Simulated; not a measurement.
# Ge_Si in SiC (F-43m), charge +1

Aim: the structure, spin and electronic states of Ge_Si in SiC (F-43m) with charge +1. The model is a cell of 54 host atoms with 1 Si taken out and 1 Ge put in.

Calculated with an electronic-structure code; plane-wave PAW DFT, r2SCAN, HSE06 and PBE0; relaxation and single points of a defect supercell at fixed charge in a uniform background.

Most raw output is cut from this account.

In doubt: a hybrid run on one k-point (step 3), which bears on gaps, levels and energies; the hybrid run may have settled on a false gap or state (steps 4, 5), so the values of those runs are not to be relied on.

### Step 1. Set-up

The cell holds 54 atoms: 26 Si, 27 C and 1 Ge. Cell: a = 9.242 Å, b = 9.242 Å, c = 9.242 Å, α = 60.0°, β = 60.0°, γ = 60.0°. It derives from SiC (space group F-43m). Nearest the centre at fractional (0.333, 0.667, 0.667): Ge35 at 0.00 Å, C30 at 1.89 Å, C36 at 1.89 Å, C34 at 1.89 Å, C18 at 1.89 Å, Si25 at 3.08 Å, Si31 at 3.08 Å, Si23 at 3.08 Å. The cell carries charge +1.

Coordinates:

```xyz
54
Lattice="0.0000 6.5349 6.5349 6.5349 0.0000 6.5349 6.5349 6.5349 0.0000" Properties=species:S:1:pos:R:3 pbc="T T T"
Si    0.0000    0.0000    0.0000
C     1.0891    1.0891    1.0891
Si    2.1783    2.1783    0.0000
C     3.2674    3.2674    1.0891
Si    4.3566    4.3566    0.0000
C     5.4457    5.4457    1.0891
Si    2.1783    0.0000    2.1783
C     3.2674    1.0891    3.2674
Si    4.3566    2.1783    2.1783
C     5.4457    3.2674    3.2674
Si    6.5349    4.3566    2.1783
C     7.6240    5.4457    3.2674
Si    4.3566    0.0000    4.3566
C     5.4457    1.0891    5.4457
Si    6.5349    2.1783    4.3566
C     7.6240    3.2674    5.4457
Si    8.7132    4.3566    4.3566
C     9.8023    5.4457    5.4457
Si    0.0000    2.1783    2.1783
C     1.0891    3.2674    3.2674
Si    2.1783    4.3566    2.1783
C     3.2674    5.4457    3.2674
Si    4.3566    6.5349    2.1783
C     5.4457    7.6240    3.2674
Si    2.1783    2.1783    4.3566
C     3.2674    3.2674    5.4457
Si    4.3566    4.3566    4.3566
C     5.4457    5.4457    5.4457
Si    6.5349    6.5349    4.3566
C     7.6240    7.6240    5.4457
Si    4.3566    2.1783    6.5349
C     5.4457    3.2674    7.6240
Si    6.5349    4.3566    6.5349
C     7.6240    5.4457    7.6240
Ge    8.7132    6.5349    6.5349
C     9.8023    7.6240    7.6240
Si    0.0000    4.3566    4.3566
C     1.0891    5.4457    5.4457
Si    2.1783    6.5349    4.3566
C     3.2674    7.6240    5.4457
Si    4.3566    8.7132    4.3566
C     5.4457    9.8023    5.4457
Si    2.1783    4.3566    6.5349
C     3.2674    5.4457    7.6240
Si    4.3566    6.5349    6.5349
C     5.4457    7.6240    7.6240
Si    6.5349    8.7132    6.5349
C     7.6240    9.8023    7.6240
Si    4.3566    4.3566    8.7132
C     5.4457    5.4457    9.8023
Si    6.5349    6.5349    8.7132
C     7.6240    7.6240    9.8023
Si    8.7132    8.7132    8.7132
C     9.8023    9.8023    9.8023
```

Screening for the image-charge correction: ε∞ = 7.06, ε0 = 10.43, computed on the host (DFPT, PBEsol, on the r2SCAN cell), and a cell off the functional's own equilibrium shifts the ionic part.

The cell's shortest repeat is 9.2 Å.

The total moment is held at 1 μB.

### Step 2. Geometry, r2SCAN

Each atom starts 0.05 Å or so off its site in a random direction: a symmetric start keeps its symmetry, and would miss off-centre moves and Jahn–Teller distortions. Forces are taken on a 2×2×2 shifted mesh. The cell holds 1 electron fewer than the neutral one, with a uniform background that keeps it neutral on the whole. The electron count is odd, so at least one spin is unpaired; this run locks the moment at 1 μB.

File qp1_M1.relax/input.yaml:

```yaml
crystal:
  lattice:
    - [0.0, 2.17829624, 2.17829624]
    - [2.17829624, 0.0, 2.17829624]
    - [2.17829624, 2.17829624, 0.0]
  atoms:
    - { symbol: Si, position: [0.0, 0.0, 0.0] }
    - { symbol: C, position: [0.25, 0.25, 0.25] }
  supercell: [3, 3, 3]
  defects: [{ substitution: { at: 34, symbol: Ge } }]
total_charge: 1
basis:
  ecutwfc: 500
  xc_grid: 2
hamiltonian:
  xc: r2scan
  pseudopotentials: { kind: paw, paw: { folder: soft_1 } }
kpoints:
  mp_grid: { grid: [2, 2, 2], shift: [0.5, 0.5, 0.5] }
magnetization:
  spin_polarized: true
  initial_magnetization: 1
  spin_locking: { lock_magnetization: hard }
scf:
  occupations: { method: fixed }
  max_iter: 100
output:
  forces: true
  charged_corrections:
    epsilon: 7.06
    static_epsilon: 10.43
    defect_position: [0.333333, 0.666667, 0.666667]
relax:
  f_tol: 0.02
  max_steps: 60
  random_displacement: { amplitude: 0.05, seed: 5045 }
checkpoint:
  write: "../qp1_M1.relax.run"
  compress: false
  write_wavefunctions: true
  write_every: 100000
```

Run with:

```
> dft run input.yaml --threads 8 --pin off --max-ram 18841MiB --backend cpu --events-out ev --progress --plain --runs-dir out
```

The job ended after 3.6 min (8 threads of Arm Neoverse V1, shared host; peak memory 5.1 GiB; 28 min of CPU time).

Step by step:

| step | energy less that of the first step (eV) | largest force component (eV/Å) |
| --- | --- | --- |
| 1 | 0.0000 | 2.7574 |
| 2 | -1.4501 | 1.0643 |
| 3 | -1.9554 | 0.0651 |
| 4 | -1.9048 | 0.3367 |
| 5 | -1.9569 | 0.0191 |

Relaxation step 4 was tried and not accepted.

The atoms that moved most (Å, from the sites as typed, ahead of the random displacement, the mean shift of all atoms taken out):

| atom | dx | dy | dz | length |
| --- | --- | --- | --- | --- |
| C34 | -0.039 | -0.039 | 0.036 | 0.066 |
| C18 | 0.034 | -0.039 | -0.037 | 0.064 |
| C30 | -0.039 | 0.034 | -0.037 | 0.063 |
| C36 | 0.034 | 0.034 | 0.035 | 0.059 |
| Si31 | 0.009 | 0.009 | 0.003 | 0.013 |
| Si23 | 0.010 | 0.004 | 0.008 | 0.013 |
| Si53 | 0.003 | 0.010 | 0.008 | 0.013 |
| Si47 | -0.006 | 0.010 | 0.000 | 0.012 |

The largest force component ends at 0.0191 eV/Å, within the tolerance of 0.02 eV/Å. The energy fell by 1.96 eV, counted from the randomly displaced start.

Neighbours of Ge35 at the end:

| atom | distance (Å) |
| --- | --- |
| C36 | 1.942 |
| C30 | 1.950 |
| C18 | 1.951 |
| C34 | 1.955 |
| Si31 | 3.090 |
| Si53 | 3.090 |
| Si23 | 3.090 |
| Si25 | 3.091 |
| Si13 | 3.091 |
| Si51 | 3.091 |
| Si21 | 3.092 |
| Si5 | 3.092 |
| Si47 | 3.092 |
| Si29 | 3.093 |
| Si17 | 3.093 |
| Si33 | 3.094 |

### Step 3. Geometry, HSE06

A change of functional changes the forces, most of all where a carrier localises, so the structure is relaxed again under HSE06.

The sampling is now one point at (¼, ¼, ¼).

File qp1_M1.hrelax/input.yaml:

```yaml
crystal:
  checkpoint: "../qp1_M1.relax.run"
  host: checkpoint
total_charge: 1
basis:
  ecutwfc: 420
  xc_grid: 2
hamiltonian:
  xc: hse06
  pseudopotentials: { kind: paw, paw: { folder: soft_1 } }
kpoints:
  mp_grid: { grid: [1, 1, 1], shift: [0.25, 0.25, 0.25] }
magnetization:
  spin_polarized: true
  initial_magnetization: 1
  spin_locking: { lock_magnetization: hard }
scf:
  occupations: { method: fixed }
  max_iter: 100
output:
  forces: true
  charged_corrections:
    epsilon: 7.06
    static_epsilon: 10.43
    defect_position: [0.333333, 0.666667, 0.666667]
relax:
  f_tol: 0.03
  max_steps: 40
  escape_saddle: false
checkpoint:
  write: "../qp1_M1.hrelax.run"
  compress: false
  write_wavefunctions: true
  write_every: 100000
```

It took 4.5 min on 8 threads; peak memory 2.1 GiB; 32 min of CPU time.

Step by step:

| step | energy less that of the first step (eV) | largest force component (eV/Å) |
| --- | --- | --- |
| 1 | 0.0000 | 0.2079 |
| 2 | -0.0124 | 0.1207 |
| 3 | -0.0196 | 0.0228 |
| 4 | -0.0196 | 0.0231 |

The largest force component ends at 0.0231 eV/Å, within the tolerance of 0.03 eV/Å. The energy fell by 0.02 eV.

Neighbours of Ge35 at the end:

| atom | distance (Å) |
| --- | --- |
| C30 | 1.942 |
| C18 | 1.946 |
| C36 | 1.946 |
| C34 | 1.965 |
| Si31 | 3.086 |
| Si53 | 3.088 |
| Si23 | 3.088 |
| Si25 | 3.091 |
| Si13 | 3.091 |
| Si51 | 3.092 |
| Si21 | 3.093 |
| Si47 | 3.093 |
| Si5 | 3.093 |
| Si29 | 3.097 |
| Si17 | 3.097 |
| Si33 | 3.099 |

### Step 4. Single point

The relaxed structure is kept and the sampling changed to a 2×2×2 shifted mesh. This run also reports how far each state near the gap is spread, and the spin density at the nuclei.

The sampling is now a 2×2×2 shifted mesh.

File qp1_M1.hyb/input.yaml:

```yaml
crystal:
  checkpoint: "../qp1_M1.hrelax.run"
  host: checkpoint
total_charge: 1
basis:
  ecutwfc: 420
  xc_grid: 2
hamiltonian:
  xc: hse06
  pseudopotentials: { kind: paw, paw: { folder: soft_1 } }
kpoints:
  mp_grid: { grid: [2, 2, 2], shift: [0.5, 0.5, 0.5] }
magnetization:
  spin_polarized: true
  initial_magnetization: 1
  spin_locking: { lock_magnetization: hard }
scf:
  occupations: { method: fixed }
  max_iter: 100
output:
  forces: true
  charged_corrections:
    epsilon: 7.06
    static_epsilon: 10.43
    defect_position: [0.333333, 0.666667, 0.666667]
  eigenvalues: true
  eigenstates: { localisation: true }
  populations: true
  efg: {}
  write_density: true
  write_potential: true
  volumetric_format: npy
checkpoint:
  read: "../qp1_M1.hrelax.run"
  write: "../qp1_M1.hyb.run"
  compress: false
  write_wavefunctions: false
  write_every: 100000
```

Run time: 7.9 min. Hardware: 8 threads; peak memory 8.2 GiB; 60 min of CPU time.

Under HSE06 at a 2×2×2 shifted mesh the largest force component on this structure is 0.20 eV/Å, so it isn't at rest in these settings.

From eigenstates.tsv, first k-point; energies on the run's zero. The participation number counts the atoms that a state is spread over, of 54; bands count from 0.

| spin | band | energy (eV) | occupation | participation | largest share on | share |
| --- | --- | --- | --- | --- | --- | --- |
| down | 106 | 8.211 | 1.00 | 37.7 | C16 | 0.05 |
| down | 107 | 8.242 | 1.00 | 37.8 | C12 | 0.06 |
| down | 108 | 8.252 | 1.00 | 41.6 | C36 | 0.05 |
| down | 109 | 8.397 | 1.00 | 40.3 | C30 | 0.05 |
| down | 110 | 8.526 | 1.00 | 40.6 | C34 | 0.05 |
| down | 111 | 8.978 | 1.00 | 40.1 | C30 | 0.04 |
| down | 112 | 9.167 | 0.00 | 38.2 | C34 | 0.05 |
| down | 113 | 12.436 | 0.00 | 50.0 | Si9 | 0.03 |
| down | 114 | 12.453 | 0.00 | 50.0 | Si11 | 0.03 |
| down | 115 | 12.456 | 0.00 | 49.9 | Si15 | 0.03 |
| down | 116 | 13.192 | 0.00 | 51.7 | Ge35 | 0.03 |
| up | 107 | 8.095 | 1.00 | 36.3 | C12 | 0.06 |
| up | 108 | 8.228 | 1.00 | 41.9 | C36 | 0.04 |
| up | 109 | 8.281 | 1.00 | 41.1 | C30 | 0.04 |
| up | 110 | 8.332 | 1.00 | 41.0 | C34 | 0.05 |
| up | 111 | 8.835 | 1.00 | 40.5 | C30 | 0.04 |
| up | 112 | 8.889 | 1.00 | 39.8 | C34 | 0.04 |
| up | 113 | 12.434 | 0.00 | 50.0 | Si9 | 0.03 |
| up | 114 | 12.451 | 0.00 | 50.0 | Si11 | 0.03 |
| up | 115 | 12.456 | 0.00 | 49.9 | Si27 | 0.03 |
| up | 116 | 13.188 | 0.00 | 51.7 | Ge35 | 0.03 |
| up | 117 | 13.225 | 0.00 | 51.5 | Si31 | 0.03 |

Löwdin populations of the atoms near the centre, and their excess over far atoms of the same element, which can also hold differences between inequivalent host sites (the log counts sites from 0):

| atom | distance from the centre (Å) | electrons | excess |
| --- | --- | --- | --- |
| Ge35 | 0.01 | 13.136 | - |
| C30 | 1.94 | 4.891 | -0.043 |
| C18 | 1.94 | 4.891 | -0.044 |
| C36 | 1.95 | 4.896 | -0.039 |
| C34 | 1.96 | 4.890 | -0.045 |
| Si13 | 3.09 | 2.951 | -0.001 |
| Si25 | 3.09 | 2.951 | -0.001 |
| Si29 | 3.09 | 2.949 | -0.003 |

The largest moments in the atoms' spheres: C34 0.04, C18 0.04, C30 0.04, C50 0.03, C20 0.03, C36 0.03 μB.

Isotropic hyperfine couplings from the contact spin densities (Fermi contact term with core polarisation, no dipolar part), the largest:

| atom | isotope | distance from the centre (Å) | contact spin density (e/Å³) | A (MHz) |
| --- | --- | --- | --- | --- |
| Si51 | 29Si | 3.09 | -0.105 | 13.8 |
| Si21 | 29Si | 3.09 | -0.104 | 13.7 |
| Si13 | 29Si | 3.09 | -0.103 | 13.5 |
| Si25 | 29Si | 3.09 | -0.101 | 13.3 |
| Si33 | 29Si | 3.09 | -0.0970 | 12.8 |
| Si5 | 29Si | 3.09 | -0.0949 | 12.5 |
| Si47 | 29Si | 3.09 | -0.0944 | 12.4 |
| Si37 | 29Si | 5.33 | -0.0915 | 12.1 |
| Si17 | 29Si | 3.09 | -0.0914 | 12.0 |
| Si49 | 29Si | 5.33 | -0.0912 | 12.0 |

Spin density in the ac plane at fractional y = 0.667, through the centre, with atoms of Si and Ge within 0.45 Å of it.

Ten even steps from '_' (-0.14 × 1e-2 e/Å³) to '@' (1.44 × 1e-2 e/Å³), each cell a mean:
```
..______....______..______....____________......____
----..__________..::::..__________..::..__________..
==**==..________..==++==..______..::====::________..
==%%##--..______..--####--..____..::++**==::..____..
::++##**--..______..==##**--..____..--****==::..____
__..--**++--....____..--++++--..____..::==++==::____
____..--++==::....____..--====::..______..====--..__
______..----....==--____..::::::..________::::::..__
..______....____::--..______..______..______....____
::::..____________......__________..::..____________
--==--..________::==++==..______..::====::..______..
--++**--..______::++@@%%==..____..::==**==::..____..
..==**++--..____..--%%@@**::..____..--++**--..______
__..::====::..____..::++**==::______..::==++--..____
____..::====::..______..==++==::________::====--..__
______..::::::..________::----::..________::::::..__
..______....______..______....______..______....____
::::..__________..::::____________..--::____________
--==--..________::==++--..______..--++++::..______..
--++**--..______..==##**--..____..--**%%++::______..
..==**++--..______::++##++::..____..==####--..______
__..--++==::..______..==++==::______..::==++==::____
____..::==--::..______..--==--::________::++++==::__
______..::::::..________..::::::..______..::----..__
```
Columns run along a (9.2 Å), rows up along c (9.2 Å). Atoms in or near the plane, at fractional coordinates: Si at (0.00, 0.00), Si at (0.00, 0.33), Si at (0.00, 0.67), Si at (0.33, 0.00), Si at (0.33, 0.33), Ge at (0.33, 0.67), Si at (0.67, 0.00), Si at (0.67, 0.33), Si at (0.67, 0.67).

Valence density in the ac plane at fractional y = 0.667, through the centre, with atoms of Si and Ge within 0.45 Å of it. It is the smooth field of the valence electrons, not physical close to the nuclei.

Values in e/Å³, 13 rows by 16 columns, each cell a mean:
```
 0  0  0  0  0  0  0  0  0  0  0  0  0  0  0  0
 1  1  0  0  0  0  1  0  0  0  0  1  1  0  0  0
 1  1  1  0  0  0  1  1  1  0  0  1  1  1  0  0
 0  1  1  1  4 10  1  1  1  0  0  1  1  1  1  0
 0  0  0  0  3 21  6  0  0  0  0  0  0  0  0  0
 0  0  0  0  0  1  1  0  0  0  0  1  0  0  0  0
 1  1  1  0  0  0  1  1  0  0  0  1  1  0  0  0
 1  1  1  1  0  0  1  1  1  0  0  1  1  1  1  0
 0  0  0  0  0  0  0  0  0  0  0  0  0  0  0  0
 0  0  0  0  0  0  0  0  0  0  0  0  0  0  0  0
 1  1  0  0  0  0  1  1  0  0  0  1  1  0  0  0
 1  1  1  1  0  0  1  1  1  0  0  1  1  1  0  0
 0  1  1  1  0  0  1  1  1  0  0  0  1  1  1  0
```
Columns run along a (9.2 Å), rows up along c (9.2 Å). Atoms in or near the plane, at fractional coordinates: Si at (0.00, 0.00), Si at (0.00, 0.33), Si at (0.00, 0.67), Si at (0.33, 0.00), Si at (0.33, 0.33), Ge at (0.33, 0.67), Si at (0.67, 0.00), Si at (0.67, 0.33), Si at (0.67, 0.67).

Electrostatic potential energy in the ac plane at fractional y = 0.667, through the centre, with atoms of Si and Ge within 0.45 Å of it. With pseudopotentials it is smooth inside the atoms' cores, unlike the true potential.

Ten even steps from '0' (-24 eV) to '9' (11 eV), each cell a mean:
```
31179972130389960220699840
10279997300489996101699984
76789999876799999866899999
98899999998899999988899999
98679987897679988986589888
57668853468668742477568633
04788743435888710126788500
61489843443699821622799604
30279974443489961220599840
10279997433489996201589984
76789999866789999866899998
98889999998899999988899999
98668988898689988986689888
57657853467668743477568633
13778830015778710126788500
61489840541699821622799603
41179972230489961320599840
10279997300489996201589984
76789999866789999866799999
98889999998899999988899999
98668988897579988986689888
57657852367558742477568632
03778830005778710026788500
60489840640699822622899604
```
Columns run along a (9.2 Å; values clipped at the 3rd and 97th percentile), rows up along c (9.2 Å). Atoms in or near the plane, at fractional coordinates: Si at (0.00, 0.00), Si at (0.00, 0.33), Si at (0.00, 0.67), Si at (0.33, 0.00), Si at (0.33, 0.33), Ge at (0.33, 0.67), Si at (0.67, 0.00), Si at (0.67, 0.33), Si at (0.67, 0.67).

### Step 5. Single point, PBE0

PBE0 on the same structure is run to see how far the result rests on the functional.

qp1_M1.hyb2/input.yaml, as its differences from qp1_M1.hyb/input.yaml of step 4:

```diff
@@ -8,3 +8,3 @@
 hamiltonian:
-  xc: hse06
+  xc: pbe0
   pseudopotentials: { kind: paw, paw: { folder: soft_1 } }
@@ -26,11 +26,5 @@
   eigenvalues: true
-  eigenstates: { localisation: true }
-  populations: true
-  efg: {}
-  write_density: true
-  write_potential: true
-  volumetric_format: npy
 checkpoint:
   read: "../qp1_M1.hrelax.run"
-  write: "../qp1_M1.hyb.run"
+  write: "../qp1_M1.hyb2.run"
   compress: false
```

The job ended after 7.8 min (8 threads; peak memory 8.1 GiB).

Under PBE0 at a 2×2×2 shifted mesh the largest force component on this structure is 0.21 eV/Å, so it isn't at rest in these settings. Filled and empty levels lie 0.30 eV apart.

The largest moments in the atoms' spheres: C34 0.04, C18 0.04, C30 0.04, C50 0.03, C20 0.03, C36 0.03 μB.

### Step 6. Outcome

| Property | Result |
| --- | --- |
| charge | +1 |
| total moment | 1.00 μB, locked in the input |
| energy gained in the first finished relaxation of this state as set up | 1.96 eV, from the randomly displaced start |
| largest displacement from the ideal sites (HSE06) | 0.07 Å, counted against the far atoms |
| neighbours of Ge35 (HSE06) | C 1.94, C 1.95, C 1.95, C 1.97, Si 3.09, Si 3.09, Si 3.09, Si 3.09, Si 3.09, Si 3.09, Si 3.09, Si 3.09, Si 3.09, Si 3.10 Å |
| move of Ge35 off its site | 0.01 Å |
| states at the filling edge | highest filled above lowest empty |
| largest moment in an atom's sphere | 0.04 μB on C34, 2.0 Å from the centre |
| largest moment in an atom's sphere | 0.04 μB on C34, 2.0 Å from the centre |

In words: At charge +1 the cell relaxes by 1.96 eV from its start (a figure that depends in part on that start) in its first finished relaxation; after the last one (HSE06) atoms stand up to 0.07 Å from the ideal sites. The energy fell by 1.957 eV from the randomly displaced start; against the sites as typed, C34 ends farthest off, by 0.07 Å, once the mean shift is taken out. Under HSE06, from the first step to the last the energy fell by 0.020 eV, and the largest move was 0.008 Å (C36). Under HSE06 at a 2×2×2 shifted mesh the largest force component on this structure is 0.20 eV/Å, so it isn't at rest in these settings. Under HSE06 at a 2×2×2 shifted mesh, the highest filled level lies above the lowest empty one, over k-points or spin channels, which fixed occupations don't describe. Under HSE06 the spin or a carrier reads as spread out; as far as it is, those hyperfine couplings shrink as the cell grows and aren't those of a centre alone. Keep in mind: the structures are those of HSE06; force components of up to 0.21 eV/Å remain in a run at the final settings.

[Logs are printed without paths, hosts, clocks, repeated set-up lines and the standing remarks that a program may print on its own settings, such as how far it seeks lower states.]

[Hosts, paths, dates, database ids (printed as entryN), source tags and the programs' standing remarks are cut or masked in the printed files.]

[A defect's name tells the site on which it was built; relaxed atoms can leave that site.]

[For some hosts the program warned that the k-mesh of the response run may be too coarse for force constants and the static dielectric constant; such warnings are not shown here.]
